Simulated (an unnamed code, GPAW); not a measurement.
## A 8-layer slab of Pt(111): simulated STM images

What would a tunnelling microscope show on a 8-layer slab of Pt(111)?

Calculated with GPAW 26.7.0 and the unnamed code; unnamed-code plane waves; slab in vacuum with a dipole correction, relaxation, in the first sound run; inputs show where later runs differ.

## (1) Set-up

The cell holds 8 atoms: 8 Pt. Cell: a = 2.772 Å, b = 2.772 Å, c = 31.842 Å, α = 90.0°, β = 90.0°, γ = 60.0°. Vacuum lies along c.

## (2) Relaxation

The atoms are relaxed first, since the surface dipole, and with it the work function, follows the positions of the outer layers. The lowest 4 atoms are held at bulk positions and keep their forces.

The input, input.yaml:

```yaml
crystal:
  lattice:
    - [2.7718585823, 0.0, 0.0]
    - [1.3859292911, 2.4004999479, 0.0]
    - [0.0, 0.0, 31.8424913866]
  atoms:
    - { symbol: Pt, position: [0.6666666667, 0.6666666667, 0.2512366229] }
    - { symbol: Pt, position: [0.0, 0.0, 0.3223118735] }
    - { symbol: Pt, position: [0.3333333333, 0.3333333333, 0.3933871241] }
    - { symbol: Pt, position: [0.6666666667, 0.6666666667, 0.4644623747] }
    - { symbol: Pt, position: [0.0, 0.0, 0.5355376253] }
    - { symbol: Pt, position: [0.3333333333, 0.3333333333, 0.6066128759] }
    - { symbol: Pt, position: [0.6666666667, 0.6666666667, 0.6776881265] }
    - { symbol: Pt, position: [0.0, 0.0, 0.7487633771] }
kpoints:
  mp_grid: { grid: [13, 13, 1] }
hamiltonian:
  xc: pbe
scf:
  occupations: { method: fermi_dirac, width: 0.1 }
efield:
  axis: 3
  dipole_correction: true
  ramp_width: 0.05
relax:
  f_tol: 0.02
  max_steps: 60
  constraints: [{ sites: [0, 1, 2, 3] }]
output:
  write_potential: true
  write_density: true
  volumetric_format: npy
```

Started as:

```
dft run input.yaml --threads 4 --pin off --max-ram 8192MiB --backend cpu --events-out ev --progress --plain --runs-dir out
```

Numbers of over 12 decimals in the logs are rounded to 6 here.

The program printed:

```text
Engine: dft, x86_64-unknown-linux-gnu
Pseudopotentials: kind: paw
Pseudopotential: Pt, paw, valence charge 18, recommended cutoff 420 eV (normal), Pt.paw
Functional definition: PBE
  parameter kappa = 0.804
  parameter beta = 0.066725
  exchange = pbe_x(kappa = kappa, mu = beta*pi^2/3)
  correlation = pbe_c(beta = beta)
Crystal: 8 atoms, lattice volume = 211.875 Å³
Basis set: ecut = 420 eV, 4151 PW (Γ), exchange–correlation on 40×40×432 points (8 copies of the dense FFT grid, shifted against one another)
Bands: 87, of which v1, the nominal top of the filled ones, is band 72 counted from 1 (71 counted from 0)
Symmetry: 6 space group operations
k-points: 21 of 169 (time reversal used)
Non-local potential: Pt, projectors of the file, l = 0: 3, l = 1: 2, l = 2: 2, l = 3: 1
PAW form: soft (Blöchl's): semilocal exchange-correlation on the pseudo side does not see the compensation charge
PAW one-centre angular grid: Pt, 590 points (default); XC on 64 Gauss nodes
Initial density: superposition of atomic densities (neutral atoms: chi_scale 0, normalization atom), corrected by the library's trained network
Initial wavefunctions: pseudopotential atomic-orbital guess
Functional: x = pbe(κ = 0.804, μ = 0.219515), c = pbe(β = 0.066725)
SCF iter   1: F=—  HF=-100183.108432 eV  |F-HF|=—  |Δ(HF+E_count)|=         —  Δρ=1.65e-2  dr2=1.47e1  ethr=1.77e-3  p=0.000 e·Å  D=2.97e-13 V/Å  ΔV_dip=-0.00 eV  dr2_dipole=1.05e-6  V_vac-E_F(+/−)=5.09/5.09 eV  ⟨swp⟩=7.5  Hψ=7677  notcnv=0  defer=36
efield: sawtooth ramp at fractional position 0.9750 (placed from the atoms, in the widest stretch of the axis that holds none; the zero of the levels goes with the place), width 0.0500; the density the first Hamiltonian is built on has a dipole p = 0.000 e·Å; the dipole correction subtracts the counter field D = 2.97e-13 V/Å, which shifts the + side's vacuum level by -0.00 eV against the − side's; the planar-averaged density in the ramp window peaks in size at 1.5e-5 e/Å³
preconditioner: auto → LDOS  [metal: Δε(μ)=0.003 eV  Ē_g=8.005 eV  σ=0.100 eV  W_gap=0.01  n_scr=24 (ndim 8)  ℏωp=22.8 eV  f_vac=0.400  D(μ)=14.69/eV (n_scr^D=184)  β→1.0]
SCF iter   2: F=—  HF=-100183.021576 eV  |F-HF|=—  |Δ(HF+E_count)|=   8.69e-2  Δρ=3.29e-3  dr2=3.57e-1  ethr=1.77e-3  p=0.000 e·Å  D=2.48e-5 V/Å  ΔV_dip=-0.00 eV  dr2_dipole=3.01e-6  V_vac-E_F(+/−)=5.62/5.62 eV  ⟨swp⟩=2.0  Hψ=2200  notcnv=0  defer=45
SCF iter   3: F=—  HF=-100183.026271 eV  |F-HF|=—  |Δ(HF+E_count)|=   4.69e-3  Δρ=2.09e-3  dr2=2.43e-2  ethr=2.48e-4  p=-0.000 e·Å  D=-2.44e-5 V/Å  ΔV_dip=0.00 eV  dr2_dipole=1.86e-6  V_vac-E_F(+/−)=5.58/5.58 eV  ⟨swp⟩=2.0  Hψ=1834  notcnv=0  defer=49
SCF iter   4: F=—  HF=-100183.022005 eV  |F-HF|=—  |Δ(HF+E_count)|=   4.27e-3  Δρ=2.85e-4  dr2=9.92e-4  ethr=1.69e-5  p=-0.000 e·Å  D=-5.22e-7 V/Å  ΔV_dip=0.00 eV  dr2_dipole=8.74e-8  V_vac-E_F(+/−)=5.64/5.64 eV  ⟨swp⟩=2.0  Hψ=2646  notcnv=0  defer=49
SCF iter   5: F=—  HF=-100183.022653 eV  |F-HF|=—  |Δ(HF+E_count)|=   6.48e-4  Δρ=1.75e-4  dr2=1.42e-4  ethr=6.89e-7  p=0.000 e·Å  D=3.91e-7 V/Å  ΔV_dip=-0.00 eV  dr2_dipole=9.28e-8  V_vac-E_F(+/−)=5.64/5.64 eV  ⟨swp⟩=2.3  Hψ=2934  notcnv=0  defer=48
SCF iter   6: F=—  HF=-100183.022645 eV  |F-HF|=—  |Δ(HF+E_count)|=   8.45e-6  Δρ=7.39e-5  dr2=6.53e-5  ethr=9.86e-8  p=0.000 e·Å  D=7.43e-7 V/Å  ΔV_dip=-0.00 eV  dr2_dipole=5.23e-9  V_vac-E_F(+/−)=5.64/5.64 eV  ⟨swp⟩=2.1  Hψ=2744  notcnv=0  defer=48
SCF iter   7: F=—  HF=-100183.022644 eV  |F-HF|=—  |Δ(HF+E_count)|=   1.10e-6  Δρ=4.08e-5  dr2=1.03e-5  ethr=4.53e-8  p=-0.000 e·Å  D=-9.31e-7 V/Å  ΔV_dip=0.00 eV  dr2_dipole=5.48e-11  V_vac-E_F(+/−)=5.64/5.64 eV  ⟨swp⟩=2.0  Hψ=2415  notcnv=0  defer=48
SCF iter   8: F=-100183.022643 eV  HF=-100183.022642 eV  |F-HF|=1.45e-6  |Δ(HF+E_count)|=   2.08e-6  Δρ=1.52e-5  dr2=6.20e-7  ethr=6.94e-9  p=0.000 e·Å  D=6.16e-8 V/Å  ΔV_dip=-0.00 eV  dr2_dipole=3.98e-10  V_vac-E_F(+/−)=5.65/5.65 eV  ⟨swp⟩=12.2  Hψ=15585  notcnv=0
SCF 1 converged in 8 iterations: F = -100183.022643 eV  dr2 = 6.20e-7
  greatest PAW one-centre occupation: 1.000 electrons in one spin orbital (limit 2), on the Pt atom at site 5 (counted from 0), in its partial waves of l = 0
relax step   1: F+E_penalty+E_count = -100183.02264316 eV  Δ(F+E_penalty+E_count) = +0.000e0 eV  max|allowed force component| = 5.641e-1 eV/Å  Δτ_max = 0.0000 Å  (8 SCF iters, dr2 threshold 1.00e-5 eV, accepted)
Initial density: handed on by an earlier stage of this run
Initial wavefunctions: those handed on with the density
iter 1 solved again at ethr=8.54e-4 eV; its pass at ethr=3.10e-3 eV (dr2=1.23e0 eV) is discarded
SCF iter   1: F=—  HF=-100183.107899 eV  |F-HF|=—  |Δ(HF+E_count)|=         —  Δρ=1.12e-2  dr2=1.32e0  ethr=8.54e-4  p=-0.000 e·Å  D=-5.81e-8 V/Å  ΔV_dip=0.00 eV  dr2_dipole=9.77e-1  V_vac-E_F(+/−)=5.66/5.66 eV  ⟨swp⟩=1.1  Hψ=6674  notcnv=0  defer=70
efield: sawtooth ramp at fractional position 0.9750 (handed on by an earlier solve), width 0.0500; the density the first Hamiltonian is built on has a dipole p = -0.000 e·Å; the dipole correction subtracts the counter field D = -5.81e-8 V/Å, which shifts the + side's vacuum level by +0.00 eV against the − side's; the planar-averaged density in the ramp window peaks in size at 3.9e-6 e/Å³
eigensolver tolerance schedule calibrated: the retry pair's looser diagonalisation under-reported the residual by θ = 0.06 (0.12/decade); ethr = c·dr2/N_el runs at the constant in force after the calibration composes with the one it found (an armed cap, an earlier calibration), c = 7.5e-2
preconditioner: auto → LDOS  [metal: Δε(μ)=0.006 eV  Ē_g=8.008 eV  σ=0.100 eV  W_gap=0.01  n_scr=24 (ndim 8)  ℏωp=22.8 eV  f_vac=0.395  D(μ)=14.87/eV (n_scr^D=186)  β→1.0]
SCF iter   2: F=—  HF=-100183.093049 eV  |F-HF|=—  |Δ(HF+E_count)|=   1.48e-2  Δρ=5.27e-3  dr2=1.49e-1  ethr=6.85e-4  p=0.003 e·Å  D=2.58e-3 V/Å  ΔV_dip=-0.08 eV  dr2_dipole=9.92e-4  V_vac-E_F(+/−)=5.57/5.65 eV  ⟨swp⟩=2.0  Hψ=2916  notcnv=0  defer=70
SCF iter   3: F=—  HF=-100183.073188 eV  |F-HF|=—  |Δ(HF+E_count)|=   1.99e-2  Δρ=2.38e-3  dr2=3.78e-2  ethr=7.77e-5  p=-0.004 e·Å  D=-3.70e-3 V/Å  ΔV_dip=0.12 eV  dr2_dipole=3.39e-3  V_vac-E_F(+/−)=5.77/5.65 eV  ⟨swp⟩=3.0  Hψ=3296  notcnv=0  defer=70
SCF iter   4: F=—  HF=-100183.067561 eV  |F-HF|=—  |Δ(HF+E_count)|=   5.63e-3  Δρ=6.51e-4  dr2=9.03e-4  ethr=1.97e-5  p=-0.002 e·Å  D=-1.82e-3 V/Å  ΔV_dip=0.06 eV  dr2_dipole=5.85e-5  V_vac-E_F(+/−)=5.71/5.65 eV  ⟨swp⟩=2.5  Hψ=2865  notcnv=0  defer=70
[...]
SCF iter   5: F=—  HF=-100183.082235 eV  |F-HF|=—  |Δ(HF+E_count)|=   2.46e-5  Δρ=8.43e-5  dr2=6.24e-5  ethr=3.38e-7  p=-0.002 e·Å  D=-1.60e-3 V/Å  ΔV_dip=0.05 eV  dr2_dipole=1.00e-5  V_vac-E_F(+/−)=5.70/5.65 eV  ⟨swp⟩=2.1  Hψ=2462  notcnv=0  defer=76
SCF iter   6: F=—  HF=-100183.082236 eV  |F-HF|=—  |Δ(HF+E_count)|=   1.17e-6  Δρ=3.91e-5  dr2=1.59e-5  ethr=4.34e-8  p=-0.002 e·Å  D=-1.60e-3 V/Å  ΔV_dip=0.05 eV  dr2_dipole=5.70e-7  V_vac-E_F(+/−)=5.70/5.65 eV  ⟨swp⟩=2.0  Hψ=2548  notcnv=0  defer=76
SCF iter   7: F=-100183.082233 eV  HF=-100183.082235 eV  |F-HF|=1.70e-6  |Δ(HF+E_count)|=   1.01e-6  Δρ=1.95e-5  dr2=2.03e-6  ethr=4.88e-9  p=-0.002 e·Å  D=-1.62e-3 V/Å  ΔV_dip=0.05 eV  dr2_dipole=7.74e-11  V_vac-E_F(+/−)=5.70/5.65 eV  ⟨swp⟩=12.5  Hψ=15616  notcnv=0
SCF 3 converged in 7 iterations: F = -100183.082233 eV  dr2 = 2.03e-6
relax step   3: F+E_penalty+E_count = -100183.08223331 eV  Δ(F+E_penalty+E_count) = -1.450e-2 eV  max|allowed force component| = 2.277e-2 eV/Å  Δτ_max = 0.0947 Å  (7 SCF iters, dr2 threshold 7.02e-6 eV, accepted)
SCF iter   1: F=—  HF=-100183.082513 eV  |F-HF|=—  |Δ(HF+E_count)|=         —  Δρ=1.26e-3  dr2=6.35e-3  ethr=2.43e-5  p=-0.002 e·Å  D=-1.62e-3 V/Å  ΔV_dip=0.05 eV  dr2_dipole=3.39e-3  V_vac-E_F(+/−)=5.70/5.65 eV  ⟨swp⟩=3.0  Hψ=3526  notcnv=0  defer=76
efield: sawtooth ramp at fractional position 0.9750 (handed on by an earlier solve), width 0.0500; the density the first Hamiltonian is built on has a dipole p = -0.002 e·Å; the dipole correction subtracts the counter field D = -1.62e-3 V/Å, which shifts the + side's vacuum level by +0.05 eV against the − side's; the planar-averaged density in the ramp window peaks in size at 2.5e-6 e/Å³
preconditioner: auto → LDOS  [metal: Δε(μ)=0.004 eV  Ē_g=7.983 eV  σ=0.100 eV  W_gap=0.01  n_scr=24 (ndim 8)  ℏωp=22.8 eV  f_vac=0.392  D(μ)=15.11/eV (n_scr^D=186)  β→1.0]
SCF iter   2: F=—  HF=-100183.082300 eV  |F-HF|=—  |Δ(HF+E_count)|=   2.13e-4  Δρ=5.49e-4  dr2=1.35e-3  ethr=4.41e-6  p=-0.001 e·Å  D=-1.15e-3 V/Å  ΔV_dip=0.04 eV  dr2_dipole=2.14e-4  V_vac-E_F(+/−)=5.68/5.65 eV  ⟨swp⟩=2.0  Hψ=3078  notcnv=0  defer=76
SCF iter   3: F=—  HF=-100183.082071 eV  |F-HF|=—  |Δ(HF+E_count)|=   2.29e-4  Δρ=2.23e-4  dr2=2.29e-4  ethr=9.40e-7  p=-0.002 e·Å  D=-1.88e-3 V/Å  ΔV_dip=0.06 eV  dr2_dipole=4.72e-6  V_vac-E_F(+/−)=5.71/5.65 eV  ⟨swp⟩=2.9  Hψ=2968  notcnv=0  defer=76
SCF iter   4: F=—  HF=-100183.082034 eV  |F-HF|=—  |Δ(HF+E_count)|=   3.70e-5  Δρ=5.05e-5  dr2=1.72e-5  ethr=1.59e-7  p=-0.002 e·Å  D=-1.65e-3 V/Å  ΔV_dip=0.05 eV  dr2_dipole=2.62e-6  V_vac-E_F(+/−)=5.70/5.65 eV  ⟨swp⟩=2.8  Hψ=2875  notcnv=0  defer=76
SCF iter   5: F=—  HF=-100183.082489 eV  |F-HF|=—  |Δ(HF+E_count)|=   4.55e-4  Δρ=1.95e-5  dr2=4.17e-6  ethr=1.20e-8  p=-0.002 e·Å  D=-1.65e-3 V/Å  ΔV_dip=0.05 eV  dr2_dipole=2.90e-7  V_vac-E_F(+/−)=5.70/5.65 eV  ⟨swp⟩=2.0  Hψ=2629  notcnv=0  defer=76
SCF iter   6: F=—  HF=-100183.082489 eV  |F-HF|=—  |Δ(HF+E_count)|=   1.42e-7  Δρ=1.22e-5  dr2=1.45e-6  ethr=2.90e-9  p=-0.002 e·Å  D=-1.65e-3 V/Å  ΔV_dip=0.05 eV  dr2_dipole=9.31e-9  V_vac-E_F(+/−)=5.70/5.65 eV  ⟨swp⟩=1.9  Hψ=2180  notcnv=0  defer=76
SCF iter   7: F=—  HF=-100183.082489 eV  |F-HF|=—  |Δ(HF+E_count)|=  3.78e-10  Δρ=4.04e-6  dr2=1.68e-7  ethr=1.01e-9  p=-0.002 e·Å  D=-1.65e-3 V/Å  ΔV_dip=0.05 eV  dr2_dipole=8.83e-9  V_vac-E_F(+/−)=5.70/5.65 eV  ⟨swp⟩=1.8  Hψ=2356  notcnv=0  defer=76
SCF iter   8: F=-100183.082490 eV  HF=-100183.082490 eV  |F-HF|=4.42e-9  |Δ(HF+E_count)|=   2.11e-8  Δρ=1.40e-6  dr2=7.67e-9  ethr=6.94e-11  p=-0.002 e·Å  D=-1.66e-3 V/Å  ΔV_dip=0.05 eV  dr2_dipole=1.75e-9  V_vac-E_F(+/−)=5.70/5.65 eV  ⟨swp⟩=10.2  Hψ=13034  notcnv=0
SCF 4 converged in 8 iterations: F = -100183.082490 eV  dr2 = 7.67e-9
relax step   4: F+E_penalty+E_count = -100183.08248952 eV  Δ(F+E_penalty+E_count) = -2.562e-4 eV  max|allowed force component| = 2.605e-3 eV/Å  Δτ_max = 0.0149 Å  (8 SCF iters, accepted)
NSCF: frozen V_eff on 21 k-points
the band table was solved once a step of the walk had ended and its energy, with any forces and stress, was formed, with the checks that follow a solve (9413 applications of the Hamiltonian). They found nothing against the state; the energy, forces and stress were not computed again (output.eigenvalues in the input reference)
WARN: The output density's exchange-correlation potential varies sharply where the density is thin. Do not read a vacuum level from v_tot or v_xc, or from such a field of the output density. On a cell that repeats whose density bears no net charge and no dipole along the vacuum's axis use v_es (v_loc + v_h of the components); under efield.dipole_correction with no amplitude use v_es + v_field, which holds any externa [...]
SCF converged after 8 iterations
Free energy (F): -100183.082490 eV
Harris-Foulkes:  -100183.082490 eV  (|F-HF|=4.42e-9)
Internal energy: -100182.606156 eV  (E = F + TS)
E sigma→0 (E₀):  -100182.844323 eV
Entropy (-TS):   -0.476334 eV (-59.542 meV/atom)
Fermi energy:    10.840992 eV
Dipole field:    D = -0.001710 V/Å  (p = -0.002002 e·Å, saw-weighted, corrected)
Work function:   Φ+ = 5.7001 eV   Φ− = 5.6457 eV
Levels:          The Fermi level and band energies are counted from a zero that moves with the ramp; work functions are not
--- Per-component energies (eV) ---
  E_band       = -2804.925921
  E_kinetic    = 5098.246316
  E_local      = -281777.403256  (includes V_loc(G=0)·N_el)
  E_nonlocal   = 1599.498171
  E_hartree    = 138501.309354
  E_xc         = -2092.344889
  E_vxc        = -2420.036819  (∫ρ·V_xc dr)
  E_paw        = -75631.999422  (= ΣΔE_a)
  E_vpaw       = -2307.875538  (= ΣTr[D̂ρ^β])
  E_aug_tail   = 0.001624  (compensation charges beyond the density's cutoff)
  E_efield     = 0.000002  (sawtooth field / dipole correction)
  E_vefield    = 0.020193  (∫n·V_field dr)
  E_ewald      = 114120.085943
  E_smearing   = -0.476334  (= −TS)
  E_closure    = 0.000000  (closes the sum)
  Σ components = -100183.082490   (vs F -100183.082490, Δ=0.00e0)
--- Forces (eV/Å), atoms counted from 1 ---
  atom   1  Pt    -0.00000000    -0.00000000    -0.56265731
  atom   2  Pt     0.00000000    -0.00000000     0.19678152
  atom   3  Pt    -0.00000000     0.00000000    -0.02111316
  atom   4  Pt     0.00000000    -0.00000000     0.38336619
  atom   5  Pt     0.00000000    -0.00000000     0.00260498
  atom   6  Pt     0.00000000     0.00000000    -0.00177763
  atom   7  Pt    -0.00000000    -0.00000000     0.00102850
  atom   8  Pt    -0.00000000     0.00000000     0.00179679
  max |Σ_I F_I| component: 2.99e-5 eV/Å
--- Band table (eV; the first three rows and the last of 21) ---
  k-point 0: bands = [... 68 lower, 9.3538, 9.5986, 9.5986, 9.9711, 9.9711, 10.3578, 10.3578, 10.6929, ... 11 higher]
  k-point 1: bands = [... 68 lower, 9.3941, 9.6146, 9.6419, 9.8355, 9.9772, 9.9882, 10.3632, 10.4296, ... 11 higher]
  k-point 2: bands = [... 68 lower, 9.2636, 9.3908, 9.6383, 9.6785, 9.9841, 10.2820, 10.3702, 10.7180, ... 11 higher]
  k-point 20: bands = [... 68 lower, 10.5857, 10.6170, 10.6828, 10.8344, 14.6078, 14.9926, 15.5791, 15.9243, ... 11 higher]
--- Relaxed structure (4 steps of the walk, 4 accepted, 0 SCFs on fresh bases) ---
  F+E_penalty+E_count = -100183.08248952 eV   max|allowed force component| = 2.605e-3 eV/Å
  atoms:
    - { symbol: Pt, position: [0.666667, 0.666667, 0.2512366229] }
    - { symbol: Pt, position: [0.0, 0.0, 0.3223118735] }
    - { symbol: Pt, position: [0.333333, 0.333333, 0.393387] }
    - { symbol: Pt, position: [0.666667, 0.666667, 0.4644623747] }
    - { symbol: Pt, position: [1.0412461632814415e-18, -5.2062308164071845e-19, 0.537659] }
    - { symbol: Pt, position: [0.333333, 0.333333, 0.610654] }
    - { symbol: Pt, position: [0.666667, 0.666667, 0.683569] }
    - { symbol: Pt, position: [4.2022147530534726e-18, -2.101107376526738e-18, 0.757324] }
```

It took 32 s on 4 threads of Intel Xeon Platinum 8259CL at 2.50GHz (Skylake/Cascade Lake), shared host; peak memory 0.88 GiB; 2.1 min of CPU time.

Step by step:

```csv
step,energy less that of the first step (eV),largest force component (eV/Å)
1,0.0000,0.5641
2,-0.0451,0.3352
3,-0.0596,0.0228
4,-0.0598,0.0026
```

The run keeps the 6 symmetry operations that it works with, so distortions that break them were not tested.

The atoms that moved most (Å):

```csv
atom,dx,dy,dz,length
Pt8,0.000,0.000,0.273,0.273
Pt7,0.000,0.000,0.187,0.187
Pt6,0.000,0.000,0.129,0.129
Pt5,0.000,0.000,0.068,0.068
```

The relaxed structure:

```cif
data_structure
_symmetry_space_group_name_H-M 'P 1'
_symmetry_Int_Tables_number 1
_cell_length_a 2.7719
_cell_length_b 2.7719
_cell_length_c 31.8425
_cell_angle_alpha 90.000
_cell_angle_beta 90.000
_cell_angle_gamma 60.000
_cell_volume 211.88
loop_
_atom_site_label
_atom_site_type_symbol
_atom_site_fract_x
_atom_site_fract_y
_atom_site_fract_z
_atom_site_occupancy
Pt1 Pt 0.66667 0.66667 0.25124 1
Pt2 Pt 0.00000 0.00000 0.32231 1
Pt3 Pt 0.33333 0.33333 0.39339 1
Pt4 Pt 0.66667 0.66667 0.46446 1
Pt5 Pt 0.00000 0.00000 0.53766 1
Pt6 Pt 0.33333 0.33333 0.61065 1
Pt7 Pt 0.66667 0.66667 0.68357 1
Pt8 Pt 0.00000 0.00000 0.75732 1
```

Numbers from this step:

| Quantity | Value |
| --- | --- |
| free energy | -100183.0825 eV |
| smearing term TS | 0.4763 eV |
| symmetry operations | 6 |
| upper work function | 5.700 eV |
| lower work function | 5.646 eV |
| dipole along the normal | -0.002002 e·Å |
| dipole field | -0.001710 V/Å |
| vacuum level above | 16.54 eV |
| vacuum level below | 16.49 eV |

The electrostatic potential energy of an electron (with the applied field's), less the Fermi level, planar mean oscillates, so the rows of the table below give means over windows of 2.36 Å about each position, cut where the curve ends. Its maxima inside the range that stand out by 2 % of the span (Å: eV): 9.1: -0.333, 11.4: -0.610, 13.7: -0.622, 15.9: 0.0421, 18.3: 0.0493, 20.6: 0.0217, 23.0: 0.444. Its minima: 8.0: -24.1, 10.3: -24.3, 12.5: -24.4, 14.7: -24.3, 17.1: -24.3, 19.5: -24.4, 21.8: -24.2, 24.2: -23.9.

Electrostatic potential energy of an electron (with the applied field's), less the Fermi level, planar mean against z; means over each step:

z (Å), electrostatic potential energy of an electron (with the applied field's), less the Fermi level, planar mean (eV) and a bar from the least value:
```
     1.18        5.7 ##############################
     3.54        5.6 ##############################
     5.90        4.8 ############################
     8.26      -11.5 #
    10.62      -12.0 
    12.98      -12.1 
    15.34      -11.8 #
    17.70      -11.8 #
    20.06      -11.8 #
    22.42      -11.5 #
    24.78       -8.5 ######
    27.14        5.6 ##############################
    29.50        5.7 ##############################
```

The valence density, planar mean oscillates, so the rows of the table below give means over windows of 2.36 Å about each position, cut where the curve ends. Its maxima inside the range that stand out by 2 % of the span (Å: e/Å³): 8.0: 2.31, 10.3: 2.32, 12.5: 2.35, 14.7: 2.33, 17.1: 2.33, 19.5: 2.34, 21.8: 2.32, 24.2: 2.30. Its minima: 9.1: 0.324, 11.4: 0.326, 13.7: 0.328, 15.9: 0.294, 18.3: 0.296, 20.6: 0.297, 23.0: 0.291.

The valence density, planar mean by z; means over each step:

z (Å), valence density, planar mean (e/Å³) and a bar:
```
     3.54       0.00 
     5.90       0.04 #
     8.26       1.16 #############################
    10.62       1.17 ##############################
    12.98       1.18 ##############################
    15.34       1.16 ##############################
    17.70       1.16 ##############################
    20.06       1.16 ##############################
    22.42       1.15 #############################
    24.78       0.99 #########################
    27.14       0.00 
    29.50       0.00
```

The relaxation lowered the energy of the cell by 0.0598 eV.

(Continued in part 2 of 4.)

[Logs are printed without paths, hosts, clocks, repeated set-up lines and the standing remarks that a program may print on its own settings, such as how far it seeks lower states.]

[Hosts, paths, dates, database ids (printed as entryN), source tags and the programs' standing remarks are cut or masked in the printed files.]
